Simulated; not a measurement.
# Photoemission of the MXene Cr3C2 with Cl ends, part 4 of 4

Wanted: the XPS lines and the band structure of the MXene Cr3C2 with Cl ends.

DFT, PBE, plane-wave PAW, default files, scalar-relativistic.

So far. Step 3 (Layer-resolved bands, DOS and potential): The largest force component on a free atom is 0.016 eV/Å, so the atoms are at rest for these settings too. At the Fermi level the DOS is 3.81 states/eV a cell, and on the broadened curves Cr 3d holds 88 % of the total there.

## (5) Constant-energy maps

System of this step: Cr3C2Cl2. The cell holds 7 atoms: 2 Cl, 3 Cr and 2 C. Cell: a = 3.114 Å, b = 3.114 Å, c = 23.200 Å, α = 90.0°, β = 90.0°, γ = 120.0°. It derives from Cr3C2. How the cell was made: MXene sheet; termination: Cl; lattice typed at the start. Regions: L1, 1 atom (1 Cl); L2, 1 atom (1 Cr); L3, 1 atom (1 C); in, 2 atoms (1 Cr and 1 C); rest, 2 atoms (1 Cr and 1 Cl). Vacuum lies along c.

Analysers record intensity over the zone at fixed energy, so the same weights are taken on a square grid of wave vectors.

input.yaml

```yaml
crystal:
  lattice:
    - [3.1139249425, 0.0, 0.0]
    - [-1.5569624713, 2.6967381057, 0.0]
    - [0.0, 0.0, 23.2]
  atoms:
    - { symbol: Cl, position: [0.6666666667, 0.3333333333, 0.6604282084] }
    - { symbol: Cr, position: [0.3333333333, 0.6666666667, 0.5872719803], spin: 3.0 }
    - { symbol: C, position: [0.0, 0.0, 0.5498834517] }
    - { symbol: Cr, position: [0.6666666667, 0.3333333333, 0.5], spin: 3.0 }
    - { symbol: C, position: [0.3333333333, 0.6666666667, 0.4501165483] }
    - { symbol: Cr, position: [0.0, 0.0, 0.4127280197], spin: 3.0 }
    - { symbol: Cl, position: [0.6666666667, 0.3333333333, 0.3395717916] }
magnetization:
  spin_polarized: true
kpoints:
  mp_grid: { grid: [12, 12, 1] }
scf:
  occupations: { method: fermi_dirac, width: 0.05 }
  n_extra_bands: 7
hamiltonian:
  xc: pbe
  pseudopotentials: { kind: paw }
output:
  forces: true
  write_potential: true
  volumetric_format: []
  eigenstates:
    kpoints:
      - [0.2179486, -0.2862507, 0.0]
      - [0.3157051, -0.3351289, 0.0]
      - [0.4134615, -0.3840071, 0.0]
      - [-0.4887821, -0.4328853, 0.0]
      - [-0.3910257, -0.4817635, 0.0]
      - [-0.2932693, 0.4693583, 0.0]
      # [... 74 more points ...]
      - [-0.0977564, 0.0488782, 0.0]
      - [0.0, 0.0, 0.0]
    e_range: [-3.0, 1.5]
    unfold:
      supercell_matrix: [[1, 0, 0], [0, 1, 0], [0, 0, 1]]
      layers:
        axis: 3
        edges: [0.167158, 0.431422, 0.431522, 0.568477, 0.568577, 0.832842]
```

Launch:

```bash
dft run input.yaml --threads 4 --pin off --max-ram 12288MiB --backend cpu --events-out ev --progress --plain --runs-dir out
```

Numbers of over 12 decimals in the logs are rounded to 6 here.

The program printed:

```text
[...]
Crystal: 7 atoms, lattice volume = 194.821 Å³
Basis set: ecut = 420 eV, 3761 PW (Γ), exchange–correlation on 48×48×320 points (8 copies of the dense FFT grid, shifted against one another)
Bands: 39, of which v1, the nominal top of the filled ones, is band 32 counted from 1 (31 counted from 0)
Symmetry: 12 space group operations
[...]
k-points: 19 of 144
[...]
Starting moments: Σ|m| = 9 μB on 3 of 7 sites
[...]
SCF iter   1: F=—  HF=-12808.186613 eV  |F-HF|=—  |Δ(HF+E_count)|=         —  Δρ=1.20e-1 (↑1.20e-1 ↓5.56e-2)  dr2=5.99e1  dr2_m=4.99e0  M=4.185 μB ∫|m|=4.428 μB  β_m=0.30  ethr=3.10e-3  ⟨swp⟩=8.2  Hψ=7483  notcnv=0
[...]
SCF iter  13: F=-12796.158070 eV  HF=-12796.158070 eV  |F-HF|=4.26e-10  |Δ(HF+E_count)|=   2.53e-8  Δρ=4.72e-7 (↑4.72e-7 ↓4.23e-7)  dr2=1.37e-9  dr2_m=1.14e-10  M=5.044 μB ∫|m|=5.760 μB  ethr=1.56e-11  ⟨swp⟩=10.4  Hψ=11810  notcnv=0
SCF 1 converged in 13 iterations: F = -12796.158070 eV  dr2 = 1.37e-9
[...]
SCF converged after 13 iterations
Magnetization: 5.0444 μB (34.5222 up, 29.4778 down)
Absolute magnetization: 5.7649 μB (∫|ρ↑−ρ↓|, with the PAW one-centre terms)
[...]
Per-site moments (μB) at R_I (Å): [(0.048011, 1.019864), (1.825514, 0.823409), (-0.140446, 0.823409), (0.774810, 0.881970), (-0.140446, 0.823409), (1.825514, 0.823409), (0.048011, 1.019864)]
Free energy (F): -12796.158070 eV
[...]
Internal energy: -12796.124870 eV  (E = F + TS)
E sigma→0 (E₀):  -12796.141470 eV
Entropy (-TS):   -0.033201 eV (-4.743 meV/atom)
Fermi energy:    2.487216 eV
[...]
--- Forces (eV/Å), atoms counted from 1 ---
  atom   1  Cl    -0.00000000    -0.00000000    -0.01582762
  atom   2  Cr     0.00000000    -0.00000000     0.01647441
  atom   3  C      0.00000000     0.00000000    -0.00585857
  atom   4  Cr    -0.00000000    -0.00000000     0.00000000
  atom   5  C      0.00000000    -0.00000000     0.00585857
  atom   6  Cr     0.00000000     0.00000000    -0.01647441
  atom   7  Cl     0.00000000     0.00000000     0.01582762
  max |Σ_I F_I| component: 2.78e-17 eV/Å
--- Band table (eV; the first three rows and the last of 38) ---
  k-point 0 ↑: bands = [... 28 lower, 0.9381, 0.9381, 1.3680, 1.6150, 1.6150, 2.3529, 2.3529, 2.8454, ... 3 higher]
  k-point 1 ↑: bands = [... 28 lower, 0.6497, 0.9508, 1.5101, 1.6522, 1.7644, 2.2415, 2.3401, 2.8426, ... 3 higher]
  k-point 2 ↑: bands = [... 28 lower, 0.2687, 1.0661, 1.5701, 1.8183, 1.9430, 2.0746, 2.3578, 2.9347, ... 3 higher]
  k-point 18 ↓: bands = [... 28 lower, 2.6983, 2.7067, 2.7067, 3.7074, 3.9811, 3.9811, 4.2878, 4.6228, ... 3 higher]
```

The job ended after 37 s (4 threads of Arm Neoverse N1, shared host; peak memory 0.88 GiB; 2.4 min of CPU time).

A(k, E = +0.00 eV), top over kx and ky. Zero: Fermi level; centre [0, 0, 0]; axes [1, 0, 0], [0, 1, 0].

Ten even steps from '_' (0.28 eV⁻¹) to '@' (2.49 eV⁻¹):
```
--****::----__%%++%%__----::****--
..##..----@@--..##..--@@----..##..
__==__==##**==--::--==**##==__==__
..**++----@@==::**::==@@----++**..
--++==--==++__--++--__++==--==++--
--::--::::::==--++--==::::::--::--
__::==::****..______..****::==::__
++==--::**==__________==**::--==++
--++%%::....____..____....::%%++--
++==--::**==__________==**::--==++
__::==::****..______..****::==::__
--::--::::::==--++--==::::::--::--
--++==--==++__--++--__++==--==++--
..**++----@@==::**::==@@----++**..
__==__==##**==--::--==**##==__==__
..##..----@@--..##..--@@----..##..
--****::----__%%++%%__----::****--
```
Columns: kx (Å⁻¹) from -1.58 to 1.58; rows upwards: ky (Å⁻¹) from -1.58 to 1.58.

A(k, E = -0.50 eV), top over kx and ky. Zero: Fermi level; centre [0, 0, 0]; axes [1, 0, 0], [0, 1, 0].

Ten even steps from '0' (0.26 eV⁻¹) to '9' (6.25 eV⁻¹):
```
36554743734745563
44467347574376444
11546863536864511
34567347474376543
37644543734544673
43556362426365534
56356521412565365
44663340004336644
79456100000165497
44663340004336644
56356521412565365
43556362426365534
37644543734544673
34567347474376543
11546863536864511
44467347574376444
36554743734745563
```
Columns: kx (Å⁻¹) from -1.58 to 1.58; rows upwards: ky (Å⁻¹) from -1.58 to 1.58.

Levels are drawn here with a half width of 0.05 eV, so heights of A(k,E) don't compare between steps with other widths.

In the map at +0.00 eV the intensity peaks 1.50 Å⁻¹ from the map's centre (the map runs past the first zone), and 76 % of the points pass 30 % of that peak; the grid step of 0.20 Å⁻¹ is coarse against sharp contours.

## (6) Results

| Quantity | Value |
| --- | --- |
| work function | 5.35 eV |

**Reading.** The Fermi level of the MXene Cr3C2 with Cl ends lies 5.35 eV below the vacuum. A full set of core levels wasn't obtained: the run with holes failed. At 21.2 eV the valence spectrum has its highest listed peaks within 10.8 eV at 0.5 eV (Cr 3d), 3.1 eV (mixed, Cl 3p leading), 4.0 eV (mixed, Cl 3p leading) and 5.7 eV (Cl 3p). At 1486.7 eV the valence spectrum has its highest listed peaks within 13 eV at 0.5 eV (Cr 3d), 3.1 eV (Cl 3p), 4.0 eV (Cl 3p), 5.7 eV (Cl 3p) and 10.8 eV (C 2s), and the deeper Cl 3s line at 15.6 eV is higher still. The shell named is the one with most of the intensity, cross sections included, not always the one with most states there. In the main run, from 1486.7 eV towards hard X-rays the Cl 3s share grows by 31 points, as its cross section falls more slowly with photon energy than those of the shells it gains on. The state is magnetic, reached from one typed start; no other magnetic start was tried. Small or evenly spaced maxima in the DOS and spectra can be ripples of the k-mesh. The metal moments are parallel here, while many such compounds order antiferromagnetically, which changes gaps and band edges.

[Logs are printed without paths, hosts, clocks, repeated set-up lines and the standing remarks that a program may print on its own settings, such as how far it seeks lower states.]

[Hosts, paths, dates, database ids (printed as entryN), source tags and the programs' standing remarks are cut or masked in the printed files.]

[Maps of the electrostatic potential energy from the program leave out the sawtooth potential of an applied field or a dipole correction, so their vacuum need not be flat; work functions include it.]
